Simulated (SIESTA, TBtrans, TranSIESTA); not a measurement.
# 7 atomic layers of InAs(001), As-terminated, between W(100) leads (relaxed at zero bias, lead layers held): electron transport, part 3 of 4

A study of how the conductance of 7 atomic layers of InAs(001), As-terminated, between W(100) leads (relaxed at zero bias, lead layers held) changes with the level of theory. The current runs along the third cell vector; the first and last atoms are layers of the leads.

SIESTA 5.4.2, TranSIESTA 5.4.2 and TBtrans 5.4.2; PBE, numerical atomic orbitals (DZP), PseudoDojo norm-conserving files converted to PSML; other levels are named step by step (the session's first sound run).

So far. Step 4 (The junction at zero bias): The cycle met its tolerances with 244 electrons missing, so this case is not a sound solution and its transmission is not used. The charge balance is the check that shows it. Step 5 (Self-consistent junction, 0 V, case periodic cell): Counted from each run's Fermi level, the end layer's on-site energies lie 0.045 eV from those of the bulk electrode, a small step on average.

## (6) T(E) at 0 V

This step: PBE, numerical atomic orbitals (DZP), PseudoDojo norm-conserving files converted to PSML; Hamiltonian of the periodic cell between leads' self-energies (TBtrans 5.4.2).

T(E) comes from the Green function of the saved Hamiltonian with both leads attached, energy by energy.

File TBT.fdf:

```
TS.Voltage 0 eV
TBT.HS DEV.TSHS
%block TBT.k
  12 0 0 0.0
  0 12 0 0.0
  0 0 1 0.0
%endblock TBT.k
%block TBT.Contour.line
  from -0.62 eV to 0.62 eV
  delta 0.04 eV
  method mid-rule
%endblock TBT.Contour.line
TBT.T.Bulk true
TBT.DOS.Gf true
TBT.T.Eig 0
TBT.Elecs.Eta 0.0001 eV
%include DEV.fdf
```

On the command line:

```console
OMP_NUM_THREADS=1 mpirun -n 4 tbtrans TBT.fdf > periodic.tbt0.out
```

The program printed:

```text
[set-up: chosen lines alone; mixer, timer, moment and ruler lines and repeats of a warning are left out throughout]
                           *  WELCOME TO TBtrans  *
reinit: Reading from file TBT.fdf
reinit: System Label: DEV
tbt: Number of transport k-points = 74
tbt: Electronic temperature (reference)             =  300.0000 K
tbt: No applied bias
tbt:           >> Electrodes <<
tbt: >> Left
tbt:   Chemical shift                               =    0.000000 eV
tbt:   Electronic temperature                       =  300.000000 K
tbt:   Electrode self-energy imaginary Eta          =  0.1000E-03 eV
tbt: >> Right
tbt:   Chemical shift                               =    0.000000 eV
tbt:   Electronic temperature                       =  300.000000 K
tbt:   Electrode self-energy imaginary Eta          =  0.1000E-03 eV
ts:              >> TBtrans contour <<
 Left principal cell is perfect!
 Right principal cell is perfect!
Region (17): [A]-device
  [ 9 -- 25 ]
  [ 1 -- 8 ]
  [ 9 -- 14 ]
  [ 26 -- 33 ]
  [ 18 -- 25 ]
Region (4): [TRI] device region
tbt: [memory] sum of electrode and sparse: 20.064 MB
tbt: Estimated file size of DEV.TBT.nc: 5.461 MB
[...]
Currents (ensure entire Fermi function window):
Left -> Right, V [V] / I [A]:  0.00000     V /  0.00000     A
Left -> Right, V [V] / P [W]:  0.00000     V /  0.00000     W
```

Elapsed: 3.7 min, on 4 MPI ranks of Arm Neoverse V2, shared host; peak memory 0.26 GiB.

Numbers from this step:

```
transmission at the Fermi level : 0.1224
open channels of the lead       : 2.568
conductance                     : 0.1323 G₀
conductance per area            : 5.07e13 S/m²
```

One spin. The transmission by energy, zero at the Fermi level:

energy (eV), transmission and a bar from the least value:
```
   -0.600      0.074 ####
   -0.560      0.089 #######
   -0.520      0.084 ######
   -0.480      0.144 ##################
   -0.440      0.126 ##############
   -0.400      0.191 ###########################
   -0.360      0.184 ##########################
   -0.320      0.192 ###########################
   -0.280      0.129 ###############
   -0.240      0.154 ####################
   -0.200      0.159 #####################
   -0.160      0.154 ####################
   -0.120      0.206 ##############################
   -0.080      0.173 #######################
   -0.040      0.127 ##############
    0.000      0.122 #############
    0.040      0.129 ###############
    0.080      0.140 #################
    0.120      0.156 ####################
    0.160      0.186 ##########################
    0.200      0.176 ########################
    0.240      0.180 #########################
    0.280      0.123 ##############
    0.320      0.071 ###
    0.360      0.055 
    0.400      0.054 
    0.440      0.074 ####
    0.480      0.094 ########
    0.520      0.081 #####
    0.560      0.084 ######
    0.600      0.105 ##########
```

At the mean Fermi level; k in fractions of b1, b2. Transmission by k, the first 40 of 74 rows:

```csv
k1,k2,weight,t
-0.4167,0,0.01389,0.06999
-0.3333,0,0.01389,0.5678
-0.25,0,0.01389,0.3695
-0.1667,0,0.01389,0.3263
-0.08333,0,0.01389,0.003596
0,0,0.006944,0.001837
0.5,0,0.006944,2.64e-7
-0.4167,0.08333,0.01389,0.2518
-0.3333,0.08333,0.01389,0.3047
-0.25,0.08333,0.01389,0.267
-0.1667,0.08333,0.01389,0.4643
-0.08333,0.08333,0.01389,0.02406
0,0.08333,0.01389,0.004191
0.08333,0.08333,0.01389,0.02406
0.1667,0.08333,0.01389,0.4643
0.25,0.08333,0.01389,0.267
0.3333,0.08333,0.01389,0.3047
0.4167,0.08333,0.01389,0.2518
0.5,0.08333,0.01389,8.49e-8
-0.4167,0.1667,0.01389,0.01917
-0.3333,0.1667,0.01389,0.002638
-0.25,0.1667,0.01389,0.007579
-0.1667,0.1667,0.01389,0.04017
-0.08333,0.1667,0.01389,0.539
0,0.1667,0.01389,0.3823
0.08333,0.1667,0.01389,0.539
0.1667,0.1667,0.01389,0.04017
0.25,0.1667,0.01389,0.007579
0.3333,0.1667,0.01389,0.002638
0.4167,0.1667,0.01389,0.01917
0.5,0.1667,0.01389,9.89e-10
-0.4167,0.25,0.01389,0.008457
-0.3333,0.25,0.01389,8.11e-4
-0.25,0.25,0.01389,2.54e-5
-0.1667,0.25,0.01389,0.009245
-0.08333,0.25,0.01389,0.3039
0,0.25,0.01389,0.4022
0.08333,0.25,0.01389,0.3039
0.1667,0.25,0.01389,0.009245
0.25,0.25,0.01389,2.54e-5
```

Mulliken DOS an atom, one spin over height of the atomic layer and energy from the Fermi level.

Values in states/eV, 22 rows by 12 columns, each cell a mean:
```
0.33 0.37 0.15 0.16 0.08 0.07 0.08 0.16 0.15 0.36 0.25 0.92
0.31 0.37 0.15 0.15 0.07 0.06 0.07 0.15 0.16 0.37 0.23 0.88
0.31 0.43 0.18 0.15 0.07 0.06 0.06 0.17 0.22 0.51 0.27 0.91
0.31 0.43 0.19 0.16 0.07 0.06 0.07 0.15 0.18 0.42 0.24 0.79
0.34 0.53 0.24 0.20 0.08 0.07 0.08 0.19 0.23 0.51 0.27 0.81
0.32 0.50 0.23 0.21 0.10 0.07 0.10 0.21 0.23 0.49 0.26 0.76
0.28 0.47 0.22 0.23 0.16 0.08 0.16 0.23 0.22 0.46 0.23 0.70
0.23 0.43 0.18 0.16 0.10 0.06 0.10 0.16 0.19 0.43 0.20 0.68
0.21 0.44 0.18 0.15 0.09 0.05 0.09 0.16 0.18 0.43 0.19 0.73
0.22 0.43 0.17 0.15 0.10 0.06 0.10 0.15 0.17 0.44 0.21 0.87
0.22 0.42 0.16 0.15 0.09 0.06 0.09 0.15 0.16 0.41 0.22 0.94
0.24 0.42 0.14 0.13 0.08 0.06 0.08 0.14 0.15 0.42 0.25 1.32
0.24 0.52 0.19 0.26 0.23 0.13 0.24 0.28 0.23 0.56 0.35 2.21
0.22 0.48 0.16 0.21 0.17 0.10 0.17 0.20 0.15 0.45 0.26 1.53
0.20 0.40 0.13 0.18 0.15 0.09 0.15 0.18 0.12 0.39 0.22 1.22
0.20 0.46 0.13 0.21 0.25 0.15 0.30 0.38 0.27 1.00 0.31 1.21
0.25 0.60 0.15 0.24 0.22 0.13 0.24 0.35 0.25 0.96 0.36 1.63
0.37 1.23 0.38 0.61 0.35 0.21 0.33 0.55 0.34 1.11 0.40 1.80
0.29 0.64 0.15 0.23 0.16 0.11 0.20 0.30 0.19 0.82 0.38 1.73
0.40 0.81 0.15 0.17 0.14 0.09 0.15 0.19 0.16 0.84 0.44 1.70
0.49 1.24 0.22 0.24 0.16 0.10 0.16 0.26 0.26 1.50 0.81 4.22
0.50 1.24 0.21 0.20 0.11 0.08 0.12 0.23 0.24 1.40 0.79 4.19
```
Columns: height of the atomic layer (Å) from 7.16 to 24.6 (not evenly spaced); rows upwards: energy from the Fermi level (eV) from -0.6 to 0.6.

One spin. Table of open channels of the lead by energy, zero at the Fermi level:

energy (eV), open channels of the lead and a bar from the least value:
```
   -0.600       2.43 ####
   -0.560       2.46 ####
   -0.480       2.32 ##
   -0.440       2.35 ##
   -0.360       2.24 
   -0.320       2.24 
   -0.240       2.29 #
   -0.200       2.32 ##
   -0.160       2.37 ###
   -0.080       2.37 ###
   -0.040       2.33 ##
    0.000       2.57 #######
    0.040       2.60 #######
    0.080       2.60 #######
    0.160       2.85 ############
    0.200       2.87 #############
    0.240       2.93 ##############
    0.320       3.21 ###################
    0.360       3.23 ####################
    0.440       3.60 ###########################
    0.480       3.62 ############################
    0.560       3.61 ############################
    0.600       3.73 ##############################
```

One spin; device region. The density of states, device by energy, zero at the Fermi level; read off at these points:

```csv
energy (eV),"density of states, device (states/eV)"
-0.600,13.1
-0.560,28.0
-0.520,10.7
-0.480,9.12
-0.440,9.88
-0.400,8.12
-0.360,14.5
-0.320,7.96
-0.280,11.7
-0.240,5.75
-0.200,5.89
-0.160,5.89
-0.120,8.31
-0.080,9.94
-0.040,6.08
0.000,6.11
0.040,4.82
0.080,5.26
0.120,5.10
0.160,4.76
0.200,4.83
0.240,5.66
0.280,5.43
0.320,5.95
0.360,6.36
0.400,5.12
0.440,5.34
0.480,5.97
0.520,5.15
0.560,5.09
0.600,5.41
```

The conductance is 0.132 G0. The layers next to the electrodes carry up to 4.4 times the density of states of their neighbours, as a mean over the energy window, which a clean join to the bulk electrodes would not give, so these densities of states aren't the junction's own. In two junctions of this kind that were run again with their own Hamiltonian in the electrode layers, the excess vanished and the conductance moved by 4 and 5 % (one of them with a smaller broadening too); single k-points can move more. By hand: With G0 = 2e²/h = 77.48 µS, G = 0.132 × 77.48 µS = 10.2 µS, a resistance of 97.6 kΩ a cell. Per area that is a resistance of 0.0197 Ω µm², or 18.7 fΩ m² once the contact resistance of the lead's 2.506 channels (thermal mean) is taken off.

## (7) The junction at zero bias, case basis SZP, periodic cell

This step: PBE, numerical atomic orbitals (SZP), PseudoDojo norm-conserving files converted to PSML; periodic run of the junction (SIESTA 5.4.2).

Changed here: basis SZP, periodic cell. A smaller basis is cheaper as a rule and a larger one more complete; the conductance shows what that is worth. The electrode was run again at this level first.

File DEV.fdf:

```
SystemLabel DEV
NumberOfAtoms 33
NumberOfSpecies 3
%block ChemicalSpeciesLabel
  1 74 W
  2 33 As
  3 49 In
%endblock ChemicalSpeciesLabel
LatticeConstant 1.0 Ang
%block LatticeVectors
  4.497199 0.000000 0.000000
  0.000000 4.497199 0.000000
  0.000000 0.000000 31.766423
%endblock LatticeVectors
AtomicCoordinatesFormat Ang
%block AtomicCoordinatesAndAtomicSpecies
  0.000000 0.000000 0.795000 1
  2.248600 2.248600 0.795000 1
  2.248600 0.000000 2.385000 1
  0.000000 2.248600 2.385000 1
  0.000000 0.000000 3.975000 1
  2.248600 2.248600 3.975000 1
  2.248600 0.000000 5.565000 1
  0.000000 2.248600 5.565000 1
  0.000000 0.000001 7.119958 1
  2.248600 2.248600 7.196925 1
  2.248600 0.000000 8.703804 1
  0.000000 2.248600 8.659666 1
  -0.000000 -0.000000 10.091621 2
  2.248600 0.000000 11.967289 3
  2.248600 2.248600 13.525731 2
  0.000000 2.248600 15.086344 3
  0.000000 0.000000 16.646213 2
  2.248600 0.000000 18.200722 3
  2.248600 2.248600 20.076172 2
  2.248600 -0.000000 21.469418 1
  -0.000000 2.248591 21.512595 1
  0.000001 -0.000001 22.976916 1
  2.248600 2.248600 23.053779 1
  2.248600 0.000001 24.610993 1
  0.000001 2.248600 24.611907 1
  0.000000 0.000000 26.201423 1
  2.248600 2.248600 26.201423 1
  2.248600 0.000000 27.791423 1
  0.000000 2.248600 27.791423 1
  0.000000 0.000000 29.381423 1
  2.248600 2.248600 29.381423 1
  2.248600 0.000000 30.971423 1
  0.000000 2.248600 30.971423 1
%endblock AtomicCoordinatesAndAtomicSpecies
XC.Functional GGA
XC.Authors PBE
PAO.BasisSize SZP
PAO.EnergyShift 0.01 Ry
PAO.SplitNorm 0.15
Mesh.Cutoff 300 Ry
ElectronicTemperature 300 K
Spin non-polarized
MaxSCFIterations 200
SCF.MustConverge true
SCF.DM.Tolerance 0.0001
SCF.H.Tolerance 0.001 eV
SCF.Mixer.Method Pulay
SCF.Mixer.Weight 0.05
SCF.Mixer.History 10
WriteMullikenPop 1
%block kgrid.MonkhorstPack
  6 0 0 0.0
  0 6 0 0.0
  0 0 2 0.0
%endblock kgrid.MonkhorstPack
%block TS.Elecs
  Left
  Right
%endblock TS.Elecs
%block TS.Elec.Left
  HS ELEC.TSHS
  DM-init bulk
  chemical-potential Left
  semi-inf-direction -A3
  electrode-position 1
  bulk true
  Eta 0.0001 eV
  Out-of-core true
  tbt.Out-of-core false
%endblock TS.Elec.Left
%block TS.Elec.Right
  HS ELEC.TSHS
  DM-init bulk
  chemical-potential Right
  semi-inf-direction +A3
  electrode-position end -1
  bulk true
  Eta 0.0001 eV
  Out-of-core true
  tbt.Out-of-core false
%endblock TS.Elec.Right
%block TS.ChemPots
  Left
  Right
%endblock TS.ChemPots
%block TS.ChemPot.Left
  mu V/2
  contour.eq
    begin
      C-Left
      T-Left
    end
%endblock TS.ChemPot.Left
%block TS.Contour.C-Left
  part circle
  from -100.0 eV + V/2 to -10 kT + V/2
  points 40
  method g-legendre
%endblock TS.Contour.C-Left
%block TS.Contour.T-Left
  part tail
  from prev to inf
  points 10
  method g-fermi
%endblock TS.Contour.T-Left
%block TS.ChemPot.Right
  mu -V/2
  contour.eq
    begin
      C-Right
      T-Right
    end
%endblock TS.ChemPot.Right
%block TS.Contour.C-Right
  part circle
  from -100.0 eV - V/2 to -10 kT - V/2
  points 40
  method g-legendre
%endblock TS.Contour.C-Right
%block TS.Contour.T-Right
  part tail
  from prev to inf
  points 10
  method g-fermi
%endblock TS.Contour.T-Right
TS.Elecs.Neglect.Principal true
TS.Contours.Eq.Pole 2.5 eV
%block TS.Contours.nEq
  neq
%endblock TS.Contours.nEq
%block TS.Contour.nEq.neq
  part line
  from -|V|/2 - 5 kT to |V|/2 + 5 kT
  delta 0.02 eV
  method mid-rule
%endblock TS.Contour.nEq.neq
Diag.ParallelOverK true
SaveElectrostaticPotential true
DM.UseSaveDM true
SolutionMethod diagon
TS.HS.Save true
```

On the command line:

```console
OMP_NUM_THREADS=1 mpirun -n 4 siesta DEV.fdf > szp.scf0.out
```

The program printed:

```text
[...]
initatomlists: Number of atoms, orbitals, and projectors:     33   436   958
siesta: k-grid: Number of k-points = 46
Attempting to read DM from file... Failed...
InitMesh: MESH = 48 x 48 x 360 = 829440
[...]
iscf     Eharris(eV)        E_KS(eV)     FreeEng(eV)     dDmax    Ef(eV) dHmax(eV)
[...]
scf:   23   -70596.886596   -70596.886596   -70596.910859  0.000029 -3.187804  0.001705
   scf:   24   -70596.886604   -70596.886600   -70596.910861  0.000034 -3.187790  0.001398
   scf:   25   -70596.886620   -70596.886610   -70596.910862  0.000113 -3.187714  0.000879
   scf:   26   -70596.886613   -70596.886612   -70596.910862  0.000014 -3.187702  0.000929
[...]
SCF Convergence by DM+H criterion
max |DM_out - DM_in|         :     0.0000140811
max |H_out - H_in|      (eV) :     0.0009289278
SCF cycle converged after 26 iterations
siesta:         Total =  -70596.886612
siesta:         Fermi =      -3.187702
Job completed
```

Elapsed: 2.4 min, on 4 MPI ranks; peak memory 1.3 GiB.

Counted from each run's Fermi level, the end layer's on-site energies lie 0.039 eV from those of the bulk electrode, a small step on average.

## (8) Transmission at zero bias

This step: PBE, numerical atomic orbitals (SZP), PseudoDojo norm-conserving files converted to PSML; Hamiltonian of the periodic cell between leads' self-energies (TBtrans 5.4.2).

TBT.fdf is that of step 6.

On the command line:

```console
OMP_NUM_THREADS=1 mpirun -n 4 tbtrans TBT.fdf > szp.tbt0.out
```

The program printed:

```text
[set-up: chosen lines alone; mixer, timer, moment and ruler lines and repeats of a warning are left out throughout]
                           *  WELCOME TO TBtrans  *
reinit: Reading from file TBT.fdf
reinit: System Label: DEV
tbt: Number of transport k-points = 74
tbt: Electronic temperature (reference)             =  300.0000 K
tbt: No applied bias
tbt:           >> Electrodes <<
tbt: >> Left
tbt:   Chemical shift                               =    0.000000 eV
tbt:   Electronic temperature                       =  300.000000 K
[...]
tbt:   Electronic temperature                       =  300.000000 K
tbt:   Electrode self-energy imaginary Eta          =  0.1000E-03 eV
ts:              >> TBtrans contour <<
 Left principal cell is perfect!
 Right principal cell is perfect!
Region (17): [A]-device
  [ 9 -- 25 ]
  [ 1 -- 8 ]
  [ 9 -- 14 ]
  [ 26 -- 33 ]
  [ 18 -- 25 ]
Region (4): [TRI] device region
tbt: [memory] sum of electrode and sparse: 10.870 MB
tbt: Estimated file size of DEV.TBT.nc: 3.850 MB
[...]
Currents (ensure entire Fermi function window):
Left -> Right, V [V] / I [A]:  0.00000     V /  0.00000     A
Left -> Right, V [V] / P [W]:  0.00000     V /  0.00000     W
```

Run time: 76 s. Hardware: 4 MPI ranks; peak memory 0.23 GiB.

One spin. Table of transmission by energy, zero at the Fermi level:

```csv
energy (eV),transmission
-0.600,0.0644
-0.560,0.0818
-0.480,0.153
-0.440,0.118
-0.400,0.191
-0.360,0.165
-0.320,0.179
-0.240,0.171
-0.200,0.157
-0.160,0.160
-0.120,0.196
-0.080,0.168
-0.040,0.121
0.000,0.128
0.040,0.138
0.080,0.142
0.160,0.113
0.200,0.0988
0.240,0.124
0.320,0.0589
0.360,0.0592
0.440,0.0359
0.480,0.0384
0.560,0.0667
0.600,0.0815
```

The conductance is 0.134 G0, 1.3 % over that of the case periodic cell. Per area that is a resistance of 0.0195 Ω µm², or 18.4 fΩ m² once the contact resistance of the lead's 2.459 channels (thermal mean) is taken off.

## (9) The junction at zero bias, case functional LDA, periodic cell

This step: LDA, numerical atomic orbitals (DZP), PseudoDojo norm-conserving files converted to PSML; periodic run of the junction (SIESTA 5.4.2).

Changed here: functional LDA, periodic cell. The functional moves the levels of the channel against the Fermi level. The electrode was run again at this level first.

Edit DEV.fdf of step 7 so:

```diff
@@ -50,5 +50,5 @@
 %endblock AtomicCoordinatesAndAtomicSpecies
-XC.Functional GGA
-XC.Authors PBE
-PAO.BasisSize SZP
+XC.Functional LDA
+XC.Authors PW92
+PAO.BasisSize DZP
 PAO.EnergyShift 0.01 Ry
```

On the command line:

```console
OMP_NUM_THREADS=1 mpirun -n 4 siesta DEV.fdf > lda.scf0.out
```

The program printed:

```text
[...]
initatomlists: Number of atoms, orbitals, and projectors:     33   620   958
siesta: k-grid: Number of k-points = 46
Attempting to read DM from file... Failed...
InitMesh: MESH = 48 x 48 x 360 = 829440
[...]
iscf     Eharris(eV)        E_KS(eV)     FreeEng(eV)     dDmax    Ef(eV) dHmax(eV)
[...]
scf:   23   -70624.843187   -70624.843182   -70624.875326  0.000062 -3.500485  0.003279
   scf:   24   -70624.843193   -70624.843188   -70624.875330  0.000108 -3.500356  0.002043
   scf:   25   -70624.843187   -70624.843187   -70624.875331  0.000051 -3.500357  0.001145
   scf:   26   -70624.843187   -70624.843187   -70624.875331  0.000007 -3.500364  0.000806
[...]
SCF Convergence by DM+H criterion
max |DM_out - DM_in|         :     0.0000069726
max |H_out - H_in|      (eV) :     0.0008061032
SCF cycle converged after 26 iterations
siesta:         Total =  -70624.843187
siesta:         Fermi =      -3.500364
Job completed
```

The job ended after 5.5 min (4 MPI ranks; peak memory 1.6 GiB).

Counted from each run's Fermi level, the end layer's on-site energies lie 0.043 eV from those of the bulk electrode, a small step on average. The largest force on an atom between the electrode layers is 0.58 eV/Å.

## (10) T(E) at 0 V (run 2)

This step: LDA, numerical atomic orbitals (DZP), PseudoDojo norm-conserving files converted to PSML; Hamiltonian of the periodic cell between leads' self-energies (TBtrans 5.4.2).

TBT.fdf is that of step 8.

On the command line:

```console
OMP_NUM_THREADS=1 mpirun -n 4 tbtrans TBT.fdf > lda.tbt0.out
```

The program printed:

```text
[set-up: chosen lines alone; mixer, timer, moment and ruler lines and repeats of a warning are left out throughout]
                           *  WELCOME TO TBtrans  *
reinit: Reading from file TBT.fdf
reinit: System Label: DEV
tbt: Number of transport k-points = 74
tbt: Electronic temperature (reference)             =  300.0000 K
tbt: No applied bias
tbt:           >> Electrodes <<
tbt: >> Left
tbt:   Chemical shift                               =    0.000000 eV
tbt:   Electronic temperature                       =  300.000000 K
[...]
tbt:   Electronic temperature                       =  300.000000 K
tbt:   Electrode self-energy imaginary Eta          =  0.1000E-03 eV
ts:              >> TBtrans contour <<
 Left principal cell is perfect!
 Right principal cell is perfect!
Region (17): [A]-device
  [ 9 -- 25 ]
  [ 1 -- 8 ]
  [ 9 -- 14 ]
  [ 26 -- 33 ]
  [ 18 -- 25 ]
Region (4): [TRI] device region
tbt: [memory] sum of electrode and sparse: 19.979 MB
tbt: Estimated file size of DEV.TBT.nc: 5.461 MB
[...]
Currents (ensure entire Fermi function window):
Left -> Right, V [V] / I [A]:  0.00000     V /  0.00000     A
Left -> Right, V [V] / P [W]:  0.00000     V /  0.00000     W
```

Wall time 3.7 min (4 MPI ranks); peak memory 0.26 GiB.

One spin. The transmission by energy, zero at the Fermi level:

```csv
energy (eV),transmission
-0.600,0.0857
-0.560,0.0740
-0.520,0.120
-0.480,0.161
-0.440,0.156
-0.400,0.186
-0.360,0.150
-0.320,0.168
-0.280,0.128
-0.240,0.150
-0.200,0.161
-0.160,0.140
-0.120,0.193
-0.080,0.160
-0.040,0.115
0.000,0.115
0.040,0.136
0.080,0.162
0.120,0.154
0.160,0.181
0.200,0.167
0.240,0.173
0.280,0.122
0.320,0.0682
0.360,0.0693
0.400,0.0588
0.440,0.108
0.480,0.0935
0.520,0.0862
0.560,0.100
0.600,0.133
```

The conductance is 0.129 G0, 2.6 % under that of the case periodic cell. That is a thermal mean; T at the Fermi level itself gives 0.115 G0, and T(E) is not smooth near it. The layers next to the electrodes carry up to 13 times the density of states of their neighbours, as a mean over the energy window, which a clean join to the bulk electrodes would not give, so these densities of states aren't the junction's own. In two junctions of this kind that were run again with their own Hamiltonian in the electrode layers, the excess vanished and the conductance moved by 4 and 5 % (one of them with a smaller broadening too); single k-points can move more. Per area that is a resistance of 0.0203 Ω µm².

(Part 3 of 4 ends here.)

[Logs are printed without paths, hosts, clocks, repeated set-up lines and the standing remarks that a program may print on its own settings, such as how far it seeks lower states.]

[Hosts, paths, dates, database ids (printed as entryN), source tags and the programs' standing remarks are cut or masked in the printed files.]

[The hand estimate by Mott's formula is printed only where it lies within 25 % of the full integral.]
